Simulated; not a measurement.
# Twisted 2H-WTe2 bilayer, 38.21° (42 atoms): cheaper and dearer calculations compared, part 3 of 3

One fixed geometry of twisted 2H-WTe2 bilayer, 38.21° (42 atoms) is solved on a ladder of settings. A setting counts as converged where the r.m.s. difference of forces stays under 1 % of the r.m.s. force.

Kohn-Sham DFT, PBE+D3(BJ), PAW (set soft_2, large core), plane waves.

The cell: 14 W and 28 Te. Beside vacuum, support functions can miss their usual error bounds without a warning. The levels lack spin–orbit coupling.

So far. Step 7 (Isolated slab (cell lengthened by the program)): Forces differ from the reference by 0.23 meV/Å r.m.s., 0.11 % of their size; the energy by +1.1 meV/atom. It took 2.2 times the reference's time (shared host, so rough). Step 8 (Dispersion off): Forces differ from the reference by 52 meV/Å r.m.s., 25 % of their size.

## 10. What the reference run shows

The comparisons rest on this run, so its electronic structure is set out here.

Length of the force by element:

| element | coordination | atoms | mean length of the force (eV/Å) | spread | least | most |
| --- | --- | --- | --- | --- | --- | --- |
| Te | all | 28 | 0.277 | 0.123 | 0.0623 | 0.640 |
| W | all | 14 | 0.418 | 0.143 | 0.138 | 0.625 |

Intrinsic-atomic-orbital charges by element:

| element | coordination | atoms | mean charge (e) | spread | least | most |
| --- | --- | --- | --- | --- | --- | --- |
| Te | all | 28 | -0.0043 | 0.0075 | -0.0184 | 0.0176 |
| W | all | 14 | 0.0085 | 0.005 | -0.0015 | 0.0169 |

By region:

| region | atoms | mean length of the force (eV/Å) | net charge (e) |
| --- | --- | --- | --- |
| layer 1 | 21 | 0.282 | 0 |
| layer 2 | 21 | 0.366 | 0 |

Density of states as counts of states in windows of 1 eV (from the Fermi level), total and the larger projections:

| from (eV) | to (eV) | total | Te p | layer 1 | layer 2 | W d | Te s |
| --- | --- | --- | --- | --- | --- | --- | --- |
| -18 | -14 | 0.0 | 0.0 | 0.0 | 0.0 | 0.0 | 0.0 |
| -14 | -13 | 6.5 | 0.3 | 3.3 | 3.3 | 0.1 | 4.3 |
| -13 | -12 | 12.9 | 0.8 | 6.4 | 6.4 | 0.4 | 10.4 |
| -12 | -11 | 31.4 | 1.4 | 15.7 | 15.7 | 3.0 | 26.0 |
| -11 | -10 | 5.2 | 0.0 | 2.6 | 2.6 | 0.8 | 4.3 |
| -10 | -7 | 0.0 | 0.0 | 0.0 | 0.0 | 0.0 | 0.0 |
| -7 | -6 | 5.7 | 3.9 | 2.8 | 2.8 | 0.7 | 0.2 |
| -6 | -5 | 31.3 | 20.3 | 15.5 | 15.5 | 7.1 | 1.4 |
| -5 | -4 | 31.2 | 20.4 | 15.4 | 15.4 | 7.3 | 1.8 |
| -4 | -3 | 32.0 | 19.6 | 15.8 | 15.8 | 10.4 | 0.9 |
| -3 | -2 | 42.4 | 23.3 | 20.9 | 20.8 | 17.2 | 0.9 |
| -2 | -1 | 39.6 | 18.9 | 19.3 | 19.3 | 18.8 | 0.6 |
| -1 | 0 | 13.9 | 5.2 | 6.7 | 6.8 | 7.9 | 0.2 |
| 0 | 1 | 8.6 | 2.0 | 4.1 | 4.1 | 5.8 | 0.1 |
| 1 | 2 | 54.4 | 15.7 | 26.0 | 25.8 | 33.7 | 1.0 |

The stored curve holds about 252 of the 364 electrons; the rest, give or take the few that broadening carries across the Fermi level, lie in deeper levels below its range.

The levels nearest the highest filled one (over half full), pooled over k-points and spins:

| level less the highest filled one (eV) | occupation |
| --- | --- |
| -0.0638 | 2 |
| -0.0549 | 2 |
| -0.0519 | 2 |
| -0.0498 | 2 |
| -0.0253 | 2 |
| 0 | 2 |
| 1.42 | 0 |
| 1.43 | 0 |
| 1.45 | 0 |
| 1.46 | 0 |
| 1.48 | 0 |
| 1.48 | 0 |

Planar average of the electrostatic potential energy along the normal, with the Fermi level as zero, after a running mean with a triangular window 4 Å wide at its base:

| height (Å) | potential energy (eV) |
| --- | --- |
| 0.0 | 4.15 |
| 0.7 | 4.15 |
| 1.4 | 4.15 |
| 2.1 | 4.15 |
| 2.8 | 4.15 |
| 3.6 | 4.10 |
| 4.3 | 3.82 |
| 5.0 | 2.59 |
| 5.7 | 0.06 |
| 6.4 | -3.22 |
| 7.1 | -6.26 |
| 7.7 | -8.31 |
| 8.4 | -9.36 |
| 9.1 | -9.40 |
| 10.0 | -8.10 |
| 10.7 | -5.93 |
| 11.3 | -2.97 |
| 12.0 | -0.57 |
| 12.7 | -0.31 |
| 13.4 | -2.38 |
| 14.1 | -5.36 |
| 14.8 | -7.76 |
| 15.6 | -9.25 |
| 16.3 | -9.47 |
| 17.0 | -8.58 |
| 17.7 | -6.78 |
| 18.4 | -3.88 |
| 19.1 | -0.57 |
| 19.8 | 2.18 |
| 20.5 | 3.68 |
| 21.2 | 4.08 |
| 22.0 | 4.14 |
| 22.7 | 4.15 |
| 23.4 | 4.15 |
| 24.1 | 4.15 |
| 24.8 | 4.15 |

Electrostatic potential energy in the ca plane at fractional y = 0.046, with atoms of Te within 0.2 Å of it. With pseudopotentials it is smooth inside the atoms' cores, unlike the true potential.

Ten even steps from '0' (-28 eV) to '9' (8 eV), each cell a mean:
```
99999999999999888999999988899999998899999999
99999999999998778888888877899999976678899987
99999999999998777775567777789999741015889874
99999999999998777741036777899998602302789850
99999999999999888730026888899998503511689840
99999999999999998752247899999998611102788861
99999999999999999876678899999999852236777775
99999999999998888988889888899999987777521367
99999999999998778899999877789999999986100037
99999999999988767888888776789999999985000027
99999999999998777765467777889999998886100037
99999999999998888620015788899999988777532467
99999999999999998500003789999999987678877788
99999999999999998500003799999999987678999988
99999999999998888730026788899999988788999998
99999999999986445776567644589999998888877889
99999999999962001478886200158999999988644578
99999999999840340278984034127999998887410268
99999999999840341278984034127999988777400267
99999999999862000478986100148999987777643577
99999999999986435788988643579999987778877788
99999999999998888999999888899999988889999998
99999999999999999999999999999999999999999999
99999999999999999999999999999999999999999999
```
Columns run along c (16.0 Å, from fractional 0.07 to 0.71 of the cell; values clipped at the 3rd and 97th percentile), rows up along a (9.3 Å). Atoms in or near the plane, at fractional coordinates: Te at (0.43, 0.24), Te at (0.28, 0.24), Te at (0.57, 0.81).

Valence density in the ca plane at fractional y = 0.046, with atoms of Te within 0.2 Å of it. It is the smooth field of the valence electrons, not physical close to the nuclei.

Ten steps, logarithmic in the rise over the least value, from '0' (0.0 e/Å³) to '9' (4.8 e/Å³), each cell a mean:
```
00000000000000001223333333333332110012233333
00000000000000012234443333344433211123444433
00000000000000012344444555444443211234544543
00000000000000012334445676544443211245433444
00000000000000001233445787544332111345433444
00000000000000001223334676443322111245444554
00000000000000001223333444333322111234555554
00000000000000001233333333333332110123344456
00000000000000012334433333334433210011233468
00000000000000012344443333344443210011233479
00000000000000012344444555444443210012234468
00000000000000001233446888644332110112344456
00000000000000001123347999753322100123444444
00000000000000001123347999743321100123444433
00000000000000001233445787644432110112333333
00000000000000012445555555455544311112233333
00000000000000124554454434455445421111233345
00000000000000124543344433454335431112334456
00000000000000124543344333453335532122344456
00000000000000124554454333454445421123444455
00000000000000013444444333444444321123344444
00000000000000011233333333333332210112333333
00000000000000001122222232222221100011222222
00000000000000001122222222222221100011122222
```
Columns run along c (16.0 Å, from fractional 0.00 to 0.64 of the cell), rows up along a (9.3 Å). Atoms in or near the plane, at fractional coordinates: Te at (0.43, 0.24), Te at (0.28, 0.24), Te at (0.57, 0.81).

Mean intrinsic-atomic-orbital charges: Te -0.00, W +0.01 e. Charges this small depend on the projection, at times even in sign. The potential stands 4.86 eV above the highest filled level over the upper face and 4.86 eV under the lower one, a reading of the ionisation potential at this level on the run's k-points.

## 11. Local order

Bonds and neighbours are counted at the geometry of the runs.

Normalised to the volume that the atoms fill. Pair distribution functions g(r), in bins of 0.1 Å:

| r (Å) | total | Te-Te | Te-W | W-W |
| --- | --- | --- | --- | --- |
| 2.55 | 0.00 | 0.00 | 0.00 | 0.00 |
| 2.65 | 0.73 | 0.00 | 1.65 | 0.00 |
| 2.75 | 9.19 | 0.00 | 20.70 | 0.00 |
| 2.85 | 0.00 | 0.00 | 0.00 | 0.00 |
| 2.95 | 0.00 | 0.00 | 0.00 | 0.00 |
| 3.05 | 0.00 | 0.00 | 0.00 | 0.00 |
| 3.15 | 0.00 | 0.00 | 0.00 | 0.00 |
| 3.25 | 0.00 | 0.00 | 0.00 | 0.00 |
| 3.35 | 0.00 | 0.00 | 0.00 | 0.00 |
| 3.45 | 1.02 | 1.31 | 0.00 | 3.92 |
| 3.55 | 8.03 | 12.40 | 0.00 | 22.80 |
| 3.65 | 0.87 | 1.95 | 0.00 | 0.00 |
| 3.75 | 0.00 | 0.00 | 0.00 | 0.00 |
| 3.85 | 0.23 | 0.53 | 0.00 | 0.00 |
| 3.95 | 0.11 | 0.26 | 0.00 | 0.00 |
| 4.05 | 0.00 | 0.00 | 0.00 | 0.00 |
| 4.15 | 0.00 | 0.00 | 0.00 | 0.00 |
| 4.25 | 0.00 | 0.00 | 0.00 | 0.00 |
| 4.35 | 0.28 | 0.63 | 0.00 | 0.00 |
| 4.45 | 3.72 | 0.00 | 8.38 | 0.00 |
| 4.55 | 0.26 | 0.58 | 0.00 | 0.00 |
| 4.65 | 0.00 | 0.00 | 0.00 | 0.00 |
| 4.75 | 0.00 | 0.00 | 0.00 | 0.00 |
| 4.85 | 0.00 | 0.00 | 0.00 | 0.00 |
| 4.95 | 0.00 | 0.00 | 0.00 | 0.00 |
| 5.05 | 3.23 | 7.27 | 0.00 | 0.00 |
| 5.15 | 0.07 | 0.15 | 0.00 | 0.00 |
| 5.25 | 0.00 | 0.00 | 0.00 | 0.00 |
| 5.35 | 0.00 | 0.00 | 0.00 | 0.00 |
| 5.45 | 0.18 | 0.40 | 0.00 | 0.00 |
| 5.55 | 0.17 | 0.00 | 0.39 | 0.00 |
| 5.65 | 4.47 | 0.00 | 10.10 | 0.00 |
| 5.75 | 0.27 | 0.00 | 0.60 | 0.00 |
| 5.85 | 0.41 | 0.23 | 0.69 | 0.00 |
| 5.95 | 0.05 | 0.11 | 0.00 | 0.00 |
| 6.05 | 2.05 | 3.43 | 0.00 | 4.70 |
| 6.15 | 1.49 | 1.68 | 0.63 | 4.21 |
| 6.25 | 0.13 | 0.00 | 0.30 | 0.00 |
| 6.35 | 0.04 | 0.00 | 0.10 | 0.00 |
| 6.45 | 0.34 | 0.28 | 0.48 | 0.00 |
| 6.55 | 0.00 | 0.00 | 0.00 | 0.00 |
| 6.65 | 0.12 | 0.00 | 0.27 | 0.00 |
| 6.75 | 0.02 | 0.00 | 0.04 | 0.00 |
| 6.85 | 0.43 | 0.50 | 0.47 | 0.00 |

Bonds by pair of elements; cutoffs follow the first minimum of g(r), held within bounds set by covalent radii, and pairs that aren't listed don't count as bonded:

| pair A-B | cutoff (Å) | bonds | mean length (Å) | spread (Å) | shortest (Å) | B about A | A about B |
| --- | --- | --- | --- | --- | --- | --- | --- |
| Te-W | 3.12 | 84 | 2.72 | 0.016 | 2.68 | 3 | 6 |

How many atoms have how many bonded neighbours:

| element | mean | 3 | 6 |
| --- | --- | --- | --- |
| Te | 3 | 28 | 0 |
| W | 6 | 0 | 14 |

For some of the pairs, g(r) has its first main peak near 3.54 Å (Te-Te), 2.72 Å (Te-W) and 3.52 Å (W-W). With the cutoffs above, all Te atoms have 3 and all W atoms have 6 bonded neighbours.

Local excerpt of 14 atoms (numbers count through the whole input) about Te26, which bears the longest force; x, y, z are measured from there.

| atom | x | y | z | distance (Å) | bonds | intrinsic-atomic-orbital charge (e) | Fx | Fy | Fz (eV/Å) |
| --- | --- | --- | --- | --- | --- | --- | --- | --- | --- |
| Te26 | 0.00 | 0.00 | 0.00 | 0.00 | 3 | 0.02 | 0.01 | 0.02 | 0.64 |
| W25 | 0.65 | -1.92 | -1.77 | 2.69 | 6 | 0.01 | 0.22 | -0.06 | -0.58 |
| W31 | -1.97 | 0.36 | -1.79 | 2.69 | 6 | 0.01 | -0.28 | 0.32 | -0.10 |
| W37 | 1.33 | 1.51 | -1.80 | 2.70 | 6 | 0.00 | 0.16 | 0.55 | 0.24 |
| Te23 | 2.67 | -2.29 | 0.03 | 3.52 | 3 | -0.01 | 0.00 | -0.22 | -0.03 |
| Te41 | 3.32 | 1.15 | 0.02 | 3.52 | 3 | 0.00 | 0.00 | 0.03 | 0.19 |
| Te32 | -2.66 | 2.31 | 0.02 | 3.52 | 3 | -0.01 | 0.04 | -0.20 | 0.03 |
| Te35 | -3.32 | -1.17 | 0.02 | 3.52 | 3 | 0.00 | 0.01 | 0.14 | 0.13 |
| Te38 | 0.66 | 3.47 | 0.02 | 3.53 | 3 | -0.01 | 0.16 | -0.28 | 0.07 |
| Te29 | -0.66 | -3.47 | 0.02 | 3.53 | 3 | 0.00 | 0.03 | -0.07 | 0.29 |
| Te27 | 0.03 | 0.02 | -3.60 | 3.60 | 3 | 0.00 | -0.20 | -0.31 | -0.32 |
| W22 | -1.31 | 3.82 | -1.80 | 4.42 | 6 | 0.01 | -0.18 | 0.51 | 0.25 |
| W34 | -2.64 | -3.09 | -1.78 | 4.43 | 6 | 0.01 | -0.13 | 0.03 | -0.55 |
| W40 | 3.99 | -0.76 | -1.78 | 4.44 | 6 | 0.01 | 0.22 | -0.07 | -0.20 |

The column of bonds counts only the pairs Te-W within 3.12 Å; other neighbours, such as metal atoms beside each other in a compound, aren't counted, and periodic images can show an atom twice.

## 12. Summary of results

| Item | Value |
| --- | --- |
| free energy per atom | -6758.7878 eV/atom |
| r.m.s. force component | 0.2052 eV/Å |
| gap (highest filled to lowest empty level) | 1.418 eV |
| potential in mid-vacuum, over the Fermi level | 4.151 eV |
| wall time of the 7 DFT runs | 11 min |

What this shows: Tightening the reference moves its forces by 0.11 % with cutting off the images along the normal, within the tolerance. No finished run tests a higher cutoff or a denser k-mesh on its own, so convergence there is open. Of the other numerical variants, cutoff 350 eV (0.55 %) stays within 1 % of the reference; support functions low (1.6 %) and Γ point alone (34 %) lie over 1 %. Among the changes of functional, dispersion, potentials or spin set against this reference, dispersion off moves the forces most, by 52 meV/Å r.m.s. (25 %). At 42 atoms the run with support functions low takes roughly 2.0 times the time of plane waves (whose run also made extra analyses, so the like-for-like ratio is larger), in 17 SCF cycles against 15. Differences between support functions and plane waves include what basis error the plane-wave run still has.

The highest filled and lowest empty levels differ by 1.42 eV on the run's k-points; the mesh holds the band edges only if they fold onto it, so the gap at this level can be narrower or closed. The potential stands 4.86 eV above the highest filled level over the upper face and 4.86 eV under the lower one, a reading of the ionisation potential at this level on the run's k-points. With the cutoffs above, all Te atoms have 3 and all W atoms have 6 bonded neighbours.

Caveats: The geometry was built by rule, was displaced at random and isn't relaxed at this level: its force components are 0.21 eV/Å r.m.s.

Measured cost of this study's runs, whether or not they are used above (Te2W, 42 atoms), all on 4 threads of Arm Neoverse V2, shared host:

| run | level | k-mesh | cutoff | runs | wall time |
| --- | --- | --- | --- | --- | --- |
| SCF and DOS | PBE+D3(BJ) | 2×2×1 | 420 eV | 2 | 84 s to 3 min each |
| SCF and DOS (altered settings) | PBE+D3(BJ) | 1×1×1 | 420 eV | 1 | 17 s |
| SCF | PBE+D3(BJ), low-accuracy support functions | 2×2×1 | 420 eV | 1 | 2.7 min |
| SCF and DOS | revPBE+D3(BJ) | 2×2×1 | 420 eV | 1 | 74 s |
| SCF and DOS | PBE+D3(BJ) | 2×2×1 | 350 eV | 1 | 60 s |
| SCF and DOS | PBE | 2×2×1 | 420 eV | 1 | 75 s |

[Logs are printed without paths, hosts, clocks, repeated set-up lines and the standing remarks that a program may print on its own settings, such as how far it seeks lower states.]

[Hosts, paths, dates, database ids (printed as entryN), source tags and the programs' standing remarks are cut or masked in the printed files.]
